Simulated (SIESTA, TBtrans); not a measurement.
# 21 atomic layers of ZnS(001), S-terminated, between Pd(100) leads (relaxed at zero bias, lead layers held): electron transport, part 2 of 4

Aim: how much does the transmission of 21 atomic layers of ZnS(001), S-terminated, between Pd(100) leads (relaxed at zero bias, lead layers held) hang on the level of theory, and what does each level cost? The current runs along the third cell vector; the first and last atoms are layers of the leads.

SIESTA 5.4.2 and TBtrans 5.4.2; PBE, numerical atomic orbitals (DZP), PseudoDojo norm-conserving files converted to PSML; other levels are named step by step (the session's first sound run).

So far. Step 2 (Relaxing the channel): The path lists 4 of the run's 5 geometries; the energy of the last one is missing from the table. From the first geometry to the last the energy changes by -0.159 eV. Step 3 (One principal layer of the lead): SIESTA lists orbital radii in bohr. The longest on the lead's atoms, 7.50 bohr, is 3.97 Å, so two such orbitals overlap up to 7.94 Å; the nearest atoms of layers two apart are 10.05 Å apart.

In doubt: a PseudoDojo file used here is known to give poor structures and forces, which bears on pressures, cells, forces and phonons.

## Step 4: The junction at zero bias, case PBE, DZP, periodic

This step: PBE, numerical atomic orbitals (DZP), PseudoDojo norm-conserving files converted to PSML; periodic run of the junction (SIESTA 5.4.2).

System of this step: 21 atomic layers of ZnS(001), S-terminated, between Pd(100) leads as built, then relaxed. The cell holds 47 atoms: 26 Pd, 11 S and 10 Zn. Cell: a = 3.940 Å, b = 3.940 Å, c = 53.484 Å, α = 90.0°, β = 90.0°, γ = 90.0°. Regions: left electrode layer, 8 atoms (8 Pd); scattering region, 31 atoms (10 Pd, 11 S and 10 Zn); right electrode layer, 8 atoms (8 Pd). The structure's axis is c.

The junction runs as a periodic cell, and its Hamiltonian is saved for the transmission.

DEV.fdf reads:

```
SystemLabel DEV
NumberOfAtoms 47
NumberOfSpecies 3
%block ChemicalSpeciesLabel
  1 46 Pd
  2 16 S
  3 30 Zn
%endblock ChemicalSpeciesLabel
LatticeConstant 1.0 Ang
%block LatticeVectors
  3.940000 0.000000 0.000000
  0.000000 3.940000 0.000000
  0.000000 0.000000 53.483922
%endblock LatticeVectors
AtomicCoordinatesFormat Ang
%block AtomicCoordinatesAndAtomicSpecies
  0.000000 0.000000 0.985000 1
  1.970000 1.970000 0.985000 1
  1.970000 0.000000 2.955000 1
  0.000000 1.970000 2.955000 1
  0.000000 0.000000 4.925000 1
  1.970000 1.970000 4.925000 1
  1.970000 0.000000 6.895000 1
  0.000000 1.970000 6.895000 1
  0.000000 -0.000000 8.896108 1
  1.970000 1.970000 8.835474 1
  1.970000 0.000000 10.794529 1
  -0.000000 1.970000 10.942475 1
  0.000000 0.000000 12.374579 2
  1.970000 -0.000000 13.763826 3
  1.970000 1.970000 15.086623 2
  0.000000 1.970000 16.418044 3
  0.000000 0.000000 17.747608 2
  1.970000 0.000000 19.082841 3
  1.970000 1.970000 20.416687 2
  -0.000000 1.970000 21.752144 3
  -0.000000 -0.000000 23.086929 2
  1.970000 0.000000 24.422349 3
  1.970000 1.970000 25.757299 2
  -0.000000 1.970000 27.091997 3
  -0.000000 -0.000000 28.427472 2
  1.970000 0.000000 29.761908 3
  1.970000 1.970000 31.097945 2
  -0.000000 1.970000 32.431985 3
  0.000000 0.000000 33.768162 2
  1.970000 -0.000000 35.099031 3
  1.970000 1.970000 36.429043 2
  0.000000 1.970000 37.754614 3
  0.000000 -0.000000 39.141136 2
  1.970000 -0.000000 40.572130 1
  0.000000 1.970000 40.719494 1
  0.000000 0.000000 42.619701 1
  1.970000 1.970000 42.678623 1
  1.970000 0.000000 44.625762 1
  0.000000 1.970000 44.620437 1
  0.000000 0.000000 46.588922 1
  1.970000 1.970000 46.588922 1
  1.970000 0.000000 48.558922 1
  0.000000 1.970000 48.558922 1
  0.000000 0.000000 50.528922 1
  1.970000 1.970000 50.528922 1
  1.970000 0.000000 52.498922 1
  0.000000 1.970000 52.498922 1
%endblock AtomicCoordinatesAndAtomicSpecies
XC.Functional GGA
XC.Authors PBE
PAO.BasisSize DZP
PAO.EnergyShift 0.01 Ry
PAO.SplitNorm 0.15
Mesh.Cutoff 300 Ry
ElectronicTemperature 300 K
Spin non-polarized
MaxSCFIterations 200
SCF.MustConverge true
SCF.DM.Tolerance 0.0001
SCF.H.Tolerance 0.001 eV
SCF.Mixer.Method Pulay
SCF.Mixer.Weight 0.05
SCF.Mixer.History 10
WriteMullikenPop 1
%block kgrid.MonkhorstPack
  6 0 0 0.0
  0 6 0 0.0
  0 0 2 0.0
%endblock kgrid.MonkhorstPack
%block TS.Elecs
  Left
  Right
%endblock TS.Elecs
%block TS.Elec.Left
  HS ELEC.TSHS
  DM-init bulk
  chemical-potential Left
  semi-inf-direction -A3
  electrode-position 1
  bulk true
  Eta 0.0001 eV
  Out-of-core true
  tbt.Out-of-core false
%endblock TS.Elec.Left
%block TS.Elec.Right
  HS ELEC.TSHS
  DM-init bulk
  chemical-potential Right
  semi-inf-direction +A3
  electrode-position end -1
  bulk true
  Eta 0.0001 eV
  Out-of-core true
  tbt.Out-of-core false
%endblock TS.Elec.Right
%block TS.ChemPots
  Left
  Right
%endblock TS.ChemPots
%block TS.ChemPot.Left
  mu V/2
  contour.eq
    begin
      C-Left
      T-Left
    end
%endblock TS.ChemPot.Left
%block TS.Contour.C-Left
  part circle
  from -150.0 eV + V/2 to -10 kT + V/2
  points 40
  method g-legendre
%endblock TS.Contour.C-Left
%block TS.Contour.T-Left
  part tail
  from prev to inf
  points 10
  method g-fermi
%endblock TS.Contour.T-Left
%block TS.ChemPot.Right
  mu -V/2
  contour.eq
    begin
      C-Right
      T-Right
    end
%endblock TS.ChemPot.Right
%block TS.Contour.C-Right
  part circle
  from -150.0 eV - V/2 to -10 kT - V/2
  points 40
  method g-legendre
%endblock TS.Contour.C-Right
%block TS.Contour.T-Right
  part tail
  from prev to inf
  points 10
  method g-fermi
%endblock TS.Contour.T-Right
TS.Elecs.Neglect.Principal true
TS.Contours.Eq.Pole 2.5 eV
%block TS.Contours.nEq
  neq
%endblock TS.Contours.nEq
%block TS.Contour.nEq.neq
  part line
  from -|V|/2 - 5 kT to |V|/2 + 5 kT
  delta 0.02 eV
  method mid-rule
%endblock TS.Contour.nEq.neq
Diag.ParallelOverK true
SaveElectrostaticPotential true
DM.UseSaveDM true
SolutionMethod diagon
TS.HS.Save true
```

Launch:

```sh
OMP_NUM_THREADS=1 mpirun -n 4 siesta DEV.fdf > periodic.scf0.out
```

The program printed:

```text
[set-up: chosen lines alone; mixer, timer, moment and ruler lines and repeats of a warning are left out throughout]
                           *  WELCOME TO SIESTA  *
reinit: Reading from file DEV.fdf
reinit: System Label: DEV
Semicore shell(s) with  8 electrons included in the valence for Pd
Semicore shell(s) with  8 electrons included in the valence for Zn
# WARNING: This information might be incomplete!
siesta: System type = bulk
initatomlists: Number of atoms, orbitals, and projectors:     47   827   846
redata: Spin configuration                          = none
redata: Mesh Cutoff                                 =   300.0000 Ry
redata: Max. number of SCF Iter                     =      200
Total number of electrons:   734.000000
siesta: k-grid: Number of k-points = 46
Attempting to read DM from file... Failed...
InitMesh: MESH = 48 x 48 x 576 = 1327104
InitMesh: Mesh cutoff (required, used) =   300.000   320.553 Ry
[...]
iscf     Eharris(eV)        E_KS(eV)     FreeEng(eV)     dDmax    Ef(eV) dHmax(eV)
   scf:    1   -35431.426288  -115871.302246  -115871.492763  1.113502 -0.850739**********
   scf:    2 11042499.088636  3337105.987961  3337105.703036128.489888  6.244013**********
   scf:    3  -954075.636328   -82037.513968   -82037.650738121.138461 -0.565952**********
   scf:    4  -143982.024046  -153356.231599  -153356.309499  7.298580 -2.222729449.145343
   scf:    5  -152385.679510  -155190.428307  -155190.516879  0.558011 -2.600433229.684228
   scf:    6  -146876.842989  -153401.377622  -153401.450378  1.589123 -1.814002471.712561
   scf:    7  -127011.261981  -148572.019075  -148572.081627  1.684295 -3.444642720.962859
   scf:    8  -147126.735831  -147859.084327  -147859.150635  0.059629 -3.415345763.934034
   scf:    9  -139039.122891  -143709.908330  -143709.960038  0.237810 -3.442695970.817002
   scf:   10  -148111.226620  -145969.071162  -145969.137739  0.158649 -3.591881872.085420
   scf:   11  -150734.862202  -148445.207955  -148445.277753  0.186848 -3.733610748.407317
   scf:   12  -155647.119983  -155728.506093  -155728.618739  0.539046 -3.916685 83.242654
   scf:   13  -155634.866545  -155700.508206  -155700.623475  0.095011 -3.947105122.502551
   scf:   14  -155913.014663  -155850.460642  -155850.596638  0.123771 -3.842221 83.984239
   scf:   15  -155845.522820  -155879.492115  -155879.628252  0.092402 -3.683136 64.750990
   scf:   16  -155965.612412  -155926.234380  -155926.377952  0.030462 -3.632295 45.121320
   scf:   17  -155902.548163  -155975.431038  -155975.594564  0.146800 -3.502452 41.287829
   scf:   18  -155912.431389  -155977.636869  -155977.785297  0.122317 -3.672057 32.149098
   scf:   19  -155689.790776  -155868.726318  -155868.864953  0.089280 -4.042265106.522767
   scf:   20  -156022.804853  -155958.903628  -155959.048813  0.062488 -3.987428 61.305900
   scf:   21  -155977.538446  -155977.047757  -155977.200249  0.057659 -4.022027 43.120793
   scf:   22  -154350.851138  -155521.151784  -155521.238592  0.293559 -3.517275192.862442
   scf:   23  -155948.012331  -155755.549419  -155755.649916  0.083162 -3.647824132.398236
   scf:   24  -155562.933877  -155665.232894  -155665.342568  0.070831 -3.570206157.297121
[... further lines left out ...]
   scf:   35  -156007.363695  -156007.294618  -156007.470629  0.010230 -3.666482  2.916693
   scf:   36  -156007.351155  -156007.434196  -156007.610347  0.008658 -3.658529  0.898317
   scf:   37  -156007.436798  -156007.443728  -156007.619913  0.003093 -3.651981  0.380147
   scf:   38  -156007.444506  -156007.444974  -156007.621226  0.001257 -3.649693  0.196326
   scf:   39  -156007.446309  -156007.446258  -156007.622641  0.003066 -3.649213  0.109325
   scf:   40  -156007.446725  -156007.446625  -156007.623059  0.001058 -3.648891  0.049812
   scf:   41  -156007.446782  -156007.446729  -156007.623173  0.000600 -3.649284  0.038381
   scf:   42  -156007.446764  -156007.446765  -156007.623234  0.000413 -3.649248  0.034476
   scf:   43  -156007.446771  -156007.446819  -156007.623341  0.001196 -3.649455  0.044562
   scf:   44  -156007.446747  -156007.446825  -156007.623383  0.000561 -3.649605  0.025775
   scf:   45  -156007.446815  -156007.446841  -156007.623388  0.000138 -3.649569  0.030970
   scf:   46  -156007.446804  -156007.446834  -156007.623410  0.000311 -3.649670  0.011487
   scf:   47  -156007.446801  -156007.446818  -156007.623416  0.000216 -3.649969  0.010782
   scf:   48  -156007.446777  -156007.446799  -156007.623421  0.000252 -3.650361  0.006580
   scf:   49  -156007.446780  -156007.446790  -156007.623422  0.000096 -3.650441  0.004404
   scf:   50  -156007.446766  -156007.446779  -156007.623421  0.000077 -3.650584  0.011759
   scf:   51  -156007.446763  -156007.446773  -156007.623423  0.000100 -3.650748  0.008011
   scf:   52  -156007.446751  -156007.446763  -156007.623423  0.000078 -3.650847  0.008973
   scf:   53  -156007.446747  -156007.446756  -156007.623425  0.000084 -3.650960  0.007337
   scf:   54  -156007.446746  -156007.446752  -156007.623423  0.000045 -3.650942  0.010926
   scf:   55  -156007.446747  -156007.446750  -156007.623425  0.000055 -3.651055  0.004121
   scf:   56  -156007.446749  -156007.446750  -156007.623426  0.000108 -3.651195  0.004639
   scf:   57  -156007.446745  -156007.446748  -156007.623426  0.000046 -3.651339  0.004929
   scf:   58  -156007.446753  -156007.446751  -156007.623427  0.000043 -3.651436  0.000933
SCF Convergence by DM+H criterion
max |DM_out - DM_in|         :     0.0000429387
max |H_out - H_in|      (eV) :     0.0009330911
SCF cycle converged after 58 iterations
[...]
siesta: E_KS(eV) =          -156007.4468
[...]
Max    0.170658    constrained
[...]
siesta: Final energy (eV):
siesta:  Band Struct. =  -24194.331220
siesta:       Kinetic =   58507.637982
siesta:       Hartree =  380139.846287
siesta:         Edftu =       0.000000
siesta:       Eso     =       0.000000
siesta:    Ext. field =       0.000000
siesta:         Exch. =  -20781.885570
siesta:         Corr. =   -1252.245881
siesta:     Bulk bias =       0.000000
siesta:   Exch.-corr. =  -22034.131452
siesta:  Ion-electron = -822797.723947
siesta:       Ion-ion =  250176.924379
siesta:       Ekinion =       0.000000
siesta: D3 dispersion =       0.000000
siesta:         Total = -156007.446751
siesta:         Fermi =      -3.651436
[...]
WARNING: BASIS_ENTHALPY and BASIS_HARRIS_ENTHALPY files are deprecated. They will be removed in future releases.
[...]
Job completed
Job completed
```

The job ended after 25 min (4 MPI ranks of Arm Neoverse V2, shared host; peak memory 1.8 GiB).

Numbers from this step:

- free energy: -156007.6234 eV
- Fermi energy: -3.651 eV
- orbitals: 827
- lead step: 0.002482 eV

This run is periodic; the leads' self-energies come in only at the next step. Counted from each run's Fermi level, the end layer's on-site energies lie 0.0025 eV from those of the bulk electrode, a small step on average.

(Part 2 of 4 ends here.)

[Logs are printed without paths, hosts, clocks, repeated set-up lines and the standing remarks that a program may print on its own settings, such as how far it seeks lower states.]

[Hosts, paths, dates, database ids (printed as entryN), source tags and the programs' standing remarks are cut or masked in the printed files.]

[The hand estimate by Mott's formula is printed only where it lies within 25 % of the full integral.]
